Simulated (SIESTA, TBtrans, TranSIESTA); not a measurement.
# Transport through Si chain with one bond drawn out by 0.5 Å, part 3 of 5

Aim: the current through Si chain with one bond drawn out by 0.5 Å as the bias grows, with the potential solved under bias. The current runs along the third cell vector; the first and last atoms are layers of the leads.

SIESTA 5.4.2, TranSIESTA 5.4.2 and TBtrans 5.4.2; PBE, numerical atomic orbitals (DZP), PseudoDojo norm-conserving files converted to PSML; Green functions with half-infinite leads (the session's first sound run).

So far, transmission at the Fermi level: step 4 (T(E) at 0 V) 2.09. Also open channels of the lead: step 4 3.00.

## (6) Transmission and current under bias, case first run, bias 0.1 V

This step: PBE, numerical atomic orbitals (DZP), PseudoDojo norm-conserving files converted to PSML; open system by non-equilibrium Green functions (TBtrans 5.4.2).

The transmission is formed anew from the Hamiltonian under bias, and the current is its integral weighted by the difference of the leads' Fermi functions.

Contents of TBT.fdf:

```
TS.Voltage 0.1 eV
%block TBT.k
  1 0 0 0.0
  0 1 0 0.0
  0 0 1 0.0
%endblock TBT.k
%block TBT.Contour.line
  from -2.0125 eV to 2.0125 eV
  delta 0.025 eV
  method mid-rule
%endblock TBT.Contour.line
TBT.T.Bulk true
TBT.DOS.Gf true
TBT.T.Eig 3
TBT.Elecs.Eta 0.0001 eV
TBT.DOS.A true
TBT.Current.Orb true
%include DEV.fdf
```

Launch:

```
OMP_NUM_THREADS=1 mpirun -n 2 tbtrans TBT.fdf > main.tbt0.1.out
```

Log:

```text
[set-up: chosen lines alone; mixer, timer, moment and ruler lines and repeats of a warning are left out throughout]
                           *  WELCOME TO TBtrans  *
reinit: Reading from file TBT.fdf
reinit: System Label: DEV
tbt: Number of transport k-points = 1
tbt: Electronic temperature (reference)             =  300.0000 K
tbt: Voltage                                        =    0.1000 Volts
tbt:           >> Electrodes <<
tbt: >> Left
tbt:   Chemical shift                               =    0.050000 eV
tbt:   Electronic temperature                       =  300.000000 K
tbt:   Electrode self-energy imaginary Eta          =  0.1000E-03 eV
tbt: >> Right
tbt:   Chemical shift                               =   -0.050000 eV
tbt:   Electronic temperature                       =  300.000000 K
tbt:   Electrode self-energy imaginary Eta          =  0.1000E-03 eV
ts:              >> TBtrans contour <<
 Left principal cell is perfect!
 Right principal cell is perfect!
Region (4): [A]-device
  [ 5 -- 8 ]
  [ 1 -- 4 ]
  [ 5 -- 7 ]
  [ 9 -- 12 ]
  [ 6 -- 8 ]
Region (2): [TRI] device region
tbt: [memory] sum of electrode and sparse: 625.641 kB
tbt: Estimated file size of DEV.TBT.nc: 1.677 MB
[...]
Currents (ensure entire Fermi function window):
Left -> Right, V [V] / I [A]: 0.100000     V / 0.809053E-05 A
Left -> Right, V [V] / P [W]: 0.100000     V / -.401773E-06 W
```

Elapsed: 2 s, on 2 MPI ranks of Arm Neoverse V1, shared host; peak memory 0.18 GiB.

Numbers from this step:

```
transmission at the Fermi level : 2.090
current                         : 1.62e-5 A, both spins
```

One spin; bias 0.1 V; set to 0 where a lead has no channel. Transmission against energy, zero at the mean Fermi level:

energy (eV), transmission and a bar:
```
   -2.000       0.00 
   -1.900       0.00 
   -1.800       0.00 
   -1.700       0.00 
   -1.600       0.00 
   -1.500       0.00 
   -1.400       0.00 
   -1.300       0.00 
   -1.200       0.13 ##
   -1.100       0.29 ####
   -1.000       0.48 #######
   -0.900       0.74 ##########
   -0.800       1.16 ################
   -0.700       1.43 ####################
   -0.600       1.63 ######################
   -0.500       1.77 #########################
   -0.400       1.88 ##########################
   -0.300       1.96 ###########################
   -0.200       2.02 ############################
   -0.100       2.06 #############################
    0.000       2.09 #############################
    0.100       2.11 #############################
    0.200       2.12 #############################
    0.300       2.13 #############################
    0.400       2.13 ##############################
    0.500       2.13 ##############################
    0.600       2.13 ##############################
    0.700       2.13 ##############################
    0.800       2.13 #############################
    0.900       2.13 #############################
    1.000       2.13 #############################
    1.100       2.13 #############################
    1.200       2.13 #############################
    1.300       2.13 #############################
    1.400       2.13 ##############################
    1.500       2.14 ##############################
    1.600       2.14 ##############################
    1.700       2.15 ##############################
    1.800       2.15 ##############################
    1.900       2.16 ##############################
    2.000       2.17 ##############################
```

The current is 16.2 μA for both spins, so I/V is 2.09 G0. TBtrans prints one spin, half of that. By hand: Landauer's sum over the window from -0.05 to 0.05 eV: T at five even points is 2.08, 2.08, 2.09, 2.10, 2.10, Simpson's rule gives a mean of 2.09, and I ≈ 77.48 µS × 2.09 × 0.1 V = 16.2 μA, with sharp Fermi edges.

## (7) Self-consistent junction under bias, case first run, bias 0.2 V

This step: PBE, numerical atomic orbitals (DZP), PseudoDojo norm-conserving files converted to PSML; open system by non-equilibrium Green functions (TranSIESTA 5.4.2).

The bias moves on to 0.2 V from the last converged density.

Contents of DEV.fdf:

```
SystemLabel DEV
NumberOfAtoms 12
NumberOfSpecies 1
%block ChemicalSpeciesLabel
  1 14 Si
%endblock ChemicalSpeciesLabel
LatticeConstant 1.0 Ang
%block LatticeVectors
  9.000000 0.000000 0.000000
  0.000000 9.000000 0.000000
  0.000000 0.000000 26.900000
%endblock LatticeVectors
AtomicCoordinatesFormat Ang
%block AtomicCoordinatesAndAtomicSpecies
  4.500000 4.500000 1.100000 1
  4.500000 4.500000 3.300000 1
  4.500000 4.500000 5.500000 1
  4.500000 4.500000 7.700000 1
  4.500000 4.500000 9.900000 1
  4.500000 4.500000 12.100000 1
  4.500000 4.500000 14.800000 1
  4.500000 4.500000 17.000000 1
  4.500000 4.500000 19.200000 1
  4.500000 4.500000 21.400000 1
  4.500000 4.500000 23.600000 1
  4.500000 4.500000 25.800000 1
%endblock AtomicCoordinatesAndAtomicSpecies
XC.Functional GGA
XC.Authors PBE
PAO.BasisSize DZP
PAO.EnergyShift 0.01 Ry
PAO.SplitNorm 0.15
Mesh.Cutoff 250 Ry
ElectronicTemperature 300 K
Spin non-polarized
MaxSCFIterations 120
SCF.MustConverge true
SCF.DM.Tolerance 0.002
SCF.H.Tolerance 0.03 eV
TS.SCF.DM.Tolerance 0.0001
TS.SCF.H.Tolerance 3.675e-04 Ry
SCF.Mixer.Method Pulay
SCF.Mixer.Weight 0.1
SCF.Mixer.History 4
WriteMullikenPop 1
%block kgrid.MonkhorstPack
  1 0 0 0.0
  0 1 0 0.0
  0 0 6 0.0
%endblock kgrid.MonkhorstPack
%block TS.Elecs
  Left
  Right
%endblock TS.Elecs
%block TS.Elec.Left
  HS ELEC.TSHS
  DM-init bulk
  chemical-potential Left
  semi-inf-direction -A3
  electrode-position 1
  bulk true
  Eta 0.0001 eV
  Out-of-core true
  tbt.Out-of-core false
%endblock TS.Elec.Left
%block TS.Elec.Right
  HS ELEC.TSHS
  DM-init bulk
  chemical-potential Right
  semi-inf-direction +A3
  electrode-position end -1
  bulk true
  Eta 0.0001 eV
  Out-of-core true
  tbt.Out-of-core false
%endblock TS.Elec.Right
%block TS.ChemPots
  Left
  Right
%endblock TS.ChemPots
%block TS.ChemPot.Left
  mu V/2
  contour.eq
    begin
      C-Left
      T-Left
    end
%endblock TS.ChemPot.Left
%block TS.Contour.C-Left
  part circle
  from -30.0 eV + V/2 to -10 kT + V/2
  points 25
  method g-legendre
%endblock TS.Contour.C-Left
%block TS.Contour.T-Left
  part tail
  from prev to inf
  points 10
  method g-fermi
%endblock TS.Contour.T-Left
%block TS.ChemPot.Right
  mu -V/2
  contour.eq
    begin
      C-Right
      T-Right
    end
%endblock TS.ChemPot.Right
%block TS.Contour.C-Right
  part circle
  from -30.0 eV - V/2 to -10 kT - V/2
  points 25
  method g-legendre
%endblock TS.Contour.C-Right
%block TS.Contour.T-Right
  part tail
  from prev to inf
  points 10
  method g-fermi
%endblock TS.Contour.T-Right
TS.Elecs.Neglect.Principal true
TS.Contours.Eq.Pole 2.5 eV
%block TS.Contours.nEq
  neq
%endblock TS.Contours.nEq
%block TS.Contour.nEq.neq
  part line
  from -|V|/2 - 5 kT to |V|/2 + 5 kT
  delta 0.02 eV
  method mid-rule
%endblock TS.Contour.nEq.neq
SaveElectrostaticPotential true
DM.UseSaveDM true
SolutionMethod transiesta
TS.Voltage 0.2 eV
TS.SCF.dQ.Converge false
TS.Contours.nEq.Eta 0.005 eV
```

Launch:

```
OMP_NUM_THREADS=1 mpirun -n 2 siesta DEV.fdf > main.scf0.2.out
```

Log:

```text
[...]
initatomlists: Number of atoms, orbitals, and projectors:     12   156   216
siesta: k-grid: Number of k-points = 4
ts: Voltage                                         =    0.2000 Volts
Attempting to read DM, EDM from TSDE file... Succeeded...
InitMesh: MESH = 90 x 90 x 256 = 2073600
[...]
iscf     Eharris(eV)        E_KS(eV)     FreeEng(eV)     dDmax    Ef(eV) dHmax(eV)
[...]
ts-scf:    6    -1786.798903    -1786.786583    -1786.786583  0.000993 -4.764534  0.004226
ts-q:    14.662    14.637     1.339    14.637     1.356 -0.584E-02
[...]
ts-q:    14.662    14.637     1.339    14.637     1.356 -0.584E-02
ts-scf:    9    -1786.785546    -1786.785929    -1786.785929  0.000022 -4.764534  0.001429
[...]
SCF Convergence by DM+H criterion
max |DM_out - DM_in|         :     0.0000216460
max |H_out - H_in|      (eV) :     0.0014293652
     Q(TS) - Q(dev)          :    -0.0058361270
SCF cycle converged after 9 iterations
Total charge                  [Q]  :     47.99416
Excess charge                [dQ]  : -5.83613E-03
siesta:         Total =   -1352.568808
siesta:         Fermi =      -4.764534
dhscf: Vacuum level (max, mean) =    0.056668   -0.060385 eV
Job completed
```

Elapsed: 15 s, on 2 MPI ranks; peak memory 0.62 GiB.

Electrostatic, mean over the points within 1.5 Å of the atoms' projections. The potential energy less that at 0 V, bias 0.2 V by z:

z (Å), potential energy less that at 0 V, bias 0.2 V (eV) and a bar from the least value:
```
        0      0.100 ##############################
        1      0.095 #############################
        2      0.090 ############################
        3      0.086 ############################
        4      0.082 ###########################
        5      0.079 ###########################
        6      0.078 ###########################
        7      0.086 ############################
        8      0.101 ##############################
        9      0.056 #######################
       10      0.007 ################
       11      0.045 ######################
       12      0.043 #####################
       13      0.022 ##################
       14     -0.036 ##########
       15     -0.048 ########
       16     -0.046 ########
       17     -0.012 #############
       18     -0.068 #####
       19     -0.102 
       20     -0.086 ##
       21     -0.080 ###
       22     -0.080 ###
       23     -0.083 ###
       24     -0.087 ##
       25     -0.092 #
       26     -0.096 #
```

The open region is not held to a fixed charge; it ends 0.0058 electron under neutrality, which is small. Over a third of the bias falls in the electrode layers or within 2 Å of them; a longer scattering region was not tried.

## (8) Transmission and current under bias, case first run, bias 0.2 V

This step: PBE, numerical atomic orbitals (DZP), PseudoDojo norm-conserving files converted to PSML; open system by non-equilibrium Green functions (TBtrans 5.4.2).

TBT.fdf, as its differences from that of step 6:

```diff
@@ -1,2 +1,2 @@
-TS.Voltage 0.1 eV
+TS.Voltage 0.2 eV
 %block TBT.k
```

Launch:

```
OMP_NUM_THREADS=1 mpirun -n 2 tbtrans TBT.fdf > main.tbt0.2.out
```

Log:

```text
[set-up: chosen lines alone; mixer, timer, moment and ruler lines and repeats of a warning are left out throughout]
                           *  WELCOME TO TBtrans  *
reinit: Reading from file TBT.fdf
reinit: System Label: DEV
tbt: Number of transport k-points = 1
tbt: Electronic temperature (reference)             =  300.0000 K
tbt: Voltage                                        =    0.2000 Volts
tbt:           >> Electrodes <<
tbt: >> Left
tbt:   Chemical shift                               =    0.100000 eV
tbt:   Electronic temperature                       =  300.000000 K
[...]
tbt:   Chemical shift                               =   -0.100000 eV
tbt:   Electronic temperature                       =  300.000000 K
tbt:   Electrode self-energy imaginary Eta          =  0.1000E-03 eV
ts:              >> TBtrans contour <<
 Left principal cell is perfect!
 Right principal cell is perfect!
Region (4): [A]-device
  [ 5 -- 8 ]
  [ 1 -- 4 ]
  [ 5 -- 7 ]
  [ 9 -- 12 ]
  [ 6 -- 8 ]
Region (2): [TRI] device region
tbt: [memory] sum of electrode and sparse: 625.641 kB
tbt: Estimated file size of DEV.TBT.nc: 1.677 MB
[...]
Currents (ensure entire Fermi function window):
Left -> Right, V [V] / I [A]: 0.200000     V / 0.161329E-04 A
Left -> Right, V [V] / P [W]: 0.200000     V / -.160312E-05 W
```

The job ended after 2 s (2 MPI ranks; peak memory 0.19 GiB).

One spin; bias 0.2 V; set to 0 where a lead has no channel. Table of transmission by energy, zero at the mean Fermi level:

energy (eV), transmission and a bar:
```
   -2.000       0.00 
   -1.800       0.00 
   -1.600       0.00 
   -1.400       0.00 
   -1.200       0.10 #
   -1.000       0.50 #######
   -0.800       1.12 ################
   -0.600       1.62 ######################
   -0.400       1.88 ##########################
   -0.200       2.02 ############################
    0.000       2.08 #############################
    0.200       2.12 #############################
    0.400       2.13 #############################
    0.600       2.13 #############################
    0.800       2.13 #############################
    1.000       2.13 #############################
    1.200       2.13 #############################
    1.400       2.13 ##############################
    1.600       2.14 ##############################
    1.800       2.15 ##############################
    2.000       2.17 ##############################
```

The current is 32.3 μA for both spins, so I/V is 2.08 G0. TBtrans prints one spin, half of that. By hand: Landauer's sum over the window from -0.1 to 0.1 eV: T at five even points is 2.06, 2.07, 2.08, 2.10, 2.10, Simpson's rule gives a mean of 2.08, and I ≈ 77.48 µS × 2.08 × 0.2 V = 32.3 μA, with sharp Fermi edges.

## (9) The open system under bias, case first run, bias 0.4 V

This step: PBE, numerical atomic orbitals (DZP), PseudoDojo norm-conserving files converted to PSML; open system by non-equilibrium Green functions (TranSIESTA 5.4.2).

The bias moves on to 0.4 V from the last converged density.

DEV.fdf, as its differences from that of step 7:

```diff
@@ -134,3 +134,3 @@
 SolutionMethod transiesta
-TS.Voltage 0.2 eV
+TS.Voltage 0.4 eV
 TS.SCF.dQ.Converge false
```

Launch:

```
OMP_NUM_THREADS=1 mpirun -n 2 siesta DEV.fdf > main.scf0.4.out
```

Log:

```text
[...]
initatomlists: Number of atoms, orbitals, and projectors:     12   156   216
siesta: k-grid: Number of k-points = 4
ts: Voltage                                         =    0.4000 Volts
Attempting to read DM, EDM from TSDE file... Succeeded...
InitMesh: MESH = 90 x 90 x 256 = 2073600
[...]
iscf     Eharris(eV)        E_KS(eV)     FreeEng(eV)     dDmax    Ef(eV) dHmax(eV)
[...]
ts-scf:    9    -1786.739163    -1786.740181    -1786.740181  0.000244 -4.764534  0.003141
ts-q:    14.666    14.637     1.329    14.637     1.362 -0.694E-02
[...]
ts-q:    14.666    14.637     1.329    14.637     1.362 -0.719E-02
ts-scf:   12    -1786.739226    -1786.739180    -1786.739180  0.000027 -4.764534  0.000517
[...]
SCF Convergence by DM+H criterion
max |DM_out - DM_in|         :     0.0000274141
max |H_out - H_in|      (eV) :     0.0005168322
     Q(TS) - Q(dev)          :    -0.0071933663
SCF cycle converged after 12 iterations
Total charge                  [Q]  :     47.99281
Excess charge                [dQ]  : -7.19337E-03
siesta:         Total =   -1352.522060
siesta:         Fermi =      -4.764534
dhscf: Vacuum level (max, mean) =    0.156667   -0.063430 eV
Job completed
```

It took 18 s on 2 MPI ranks; peak memory 0.62 GiB.

Electrostatic, mean over the points within 1.5 Å of the atoms' projections. Table of potential energy less that at 0 V, bias 0.4 V by z:

z (Å), potential energy less that at 0 V, bias 0.4 V (eV) and a bar from the least value:
```
      0.0      0.200 ##############################
      0.5      0.195 ##############################
      1.0      0.190 #############################
      1.5      0.186 #############################
      2.0      0.181 #############################
      2.5      0.176 ############################
      3.0      0.172 ############################
      3.5      0.167 ############################
      4.0      0.163 ###########################
      4.5      0.160 ###########################
      5.0      0.157 ###########################
      5.5      0.156 ###########################
      6.0      0.156 ###########################
      6.5      0.161 ###########################
      7.0      0.172 ############################
      7.5      0.189 #############################
      8.0      0.201 ##############################
      8.5      0.179 ############################
      9.0      0.109 #######################
      9.5      0.031 #################
     10.0      0.012 ################
     10.5      0.055 ###################
     11.0      0.090 ######################
     11.5      0.090 ######################
     12.0      0.082 #####################
     12.5      0.073 #####################
     13.0      0.038 ##################
     13.5     -0.024 #############
     14.0     -0.080 #########
     14.5     -0.102 ########
     15.0     -0.103 ########
     15.5     -0.105 #######
     16.0     -0.098 ########
     16.5     -0.062 ###########
     17.0     -0.033 #############
     17.5     -0.066 ##########
     18.0     -0.140 #####
     18.5     -0.194 #
     19.0     -0.205 
     19.5     -0.189 #
     20.0     -0.174 ##
     20.5     -0.165 ###
     21.0     -0.162 ###
     21.5     -0.161 ###
     22.0     -0.162 ###
     22.5     -0.165 ###
     23.0     -0.168 ###
     23.5     -0.171 ##
     24.0     -0.175 ##
     24.5     -0.180 ##
     25.0     -0.184 ##
     25.5     -0.189 #
     26.0     -0.193 #
     26.5     -0.198 #
```

The open region is not held to a fixed charge; it ends 0.0072 electron under neutrality, which is small. Over a third of the bias falls in the electrode layers or within 2 Å of them; a longer scattering region was not tried.

## (10) Transmission and current under bias, case first run, bias 0.4 V

This step: PBE, numerical atomic orbitals (DZP), PseudoDojo norm-conserving files converted to PSML; open system by non-equilibrium Green functions (TBtrans 5.4.2).

TBT.fdf, as its differences from that of step 8:

```diff
@@ -1,2 +1,2 @@
-TS.Voltage 0.2 eV
+TS.Voltage 0.4 eV
 %block TBT.k
```

Launch:

```
OMP_NUM_THREADS=1 mpirun -n 2 tbtrans TBT.fdf > main.tbt0.4.out
```

Log:

```text
[set-up: chosen lines alone; mixer, timer, moment and ruler lines and repeats of a warning are left out throughout]
                           *  WELCOME TO TBtrans  *
reinit: Reading from file TBT.fdf
reinit: System Label: DEV
tbt: Number of transport k-points = 1
tbt: Electronic temperature (reference)             =  300.0000 K
tbt: Voltage                                        =    0.4000 Volts
tbt:           >> Electrodes <<
tbt: >> Left
tbt:   Chemical shift                               =    0.200000 eV
tbt:   Electronic temperature                       =  300.000000 K
[...]
tbt:   Chemical shift                               =   -0.200000 eV
tbt:   Electronic temperature                       =  300.000000 K
tbt:   Electrode self-energy imaginary Eta          =  0.1000E-03 eV
ts:              >> TBtrans contour <<
 Left principal cell is perfect!
 Right principal cell is perfect!
Region (4): [A]-device
  [ 5 -- 8 ]
  [ 1 -- 4 ]
  [ 5 -- 7 ]
  [ 9 -- 12 ]
  [ 6 -- 8 ]
Region (2): [TRI] device region
tbt: [memory] sum of electrode and sparse: 625.641 kB
tbt: Estimated file size of DEV.TBT.nc: 1.677 MB
[...]
Currents (ensure entire Fermi function window):
Left -> Right, V [V] / I [A]: 0.400000     V / 0.318777E-04 A
Left -> Right, V [V] / P [W]: 0.400000     V / -.631515E-05 W
```

Run time: 1.9 s. Hardware: 2 MPI ranks; peak memory 0.19 GiB.

One spin; bias 0.4 V; set to 0 where a lead has no channel. The transmission by energy, zero at the mean Fermi level:

```
energy (eV)  transmission
     -2.000             0
     -1.900             0
     -1.800             0
     -1.700             0
     -1.600             0
     -1.500             0
     -1.400             0
     -1.300             0
     -1.200             0
     -1.100         0.274
     -1.000         0.571
     -0.900         0.774
     -0.800         0.941
     -0.700          1.35
     -0.600          1.59
     -0.500          1.75
     -0.400          1.86
     -0.300          1.94
     -0.200          2.00
     -0.100          2.04
      0.000          2.06
      0.100          2.08
      0.200          2.10
      0.300          2.11
      0.400          2.11
      0.500          2.12
      0.600          2.12
      0.700          2.12
      0.800          2.12
      0.900          2.13
      1.000          2.13
      1.100          2.13
      1.200          2.13
      1.300          2.13
      1.400          2.14
      1.500          2.14
      1.600          2.15
      1.700          2.15
      1.800          2.16
      1.900          2.17
      2.000          2.17
```

The current is 63.8 μA for both spins, so I/V is 2.06 G0. TBtrans prints one spin, half of that.

(Part 3 of 5 ends here.)

[Logs are printed without paths, hosts, clocks, repeated set-up lines and the standing remarks that a program may print on its own settings, such as how far it seeks lower states.]

[Hosts, paths, dates, database ids (printed as entryN), source tags and the programs' standing remarks are cut or masked in the printed files.]

[The hand estimate by Mott's formula is printed only where it lies within 25 % of the full integral.]
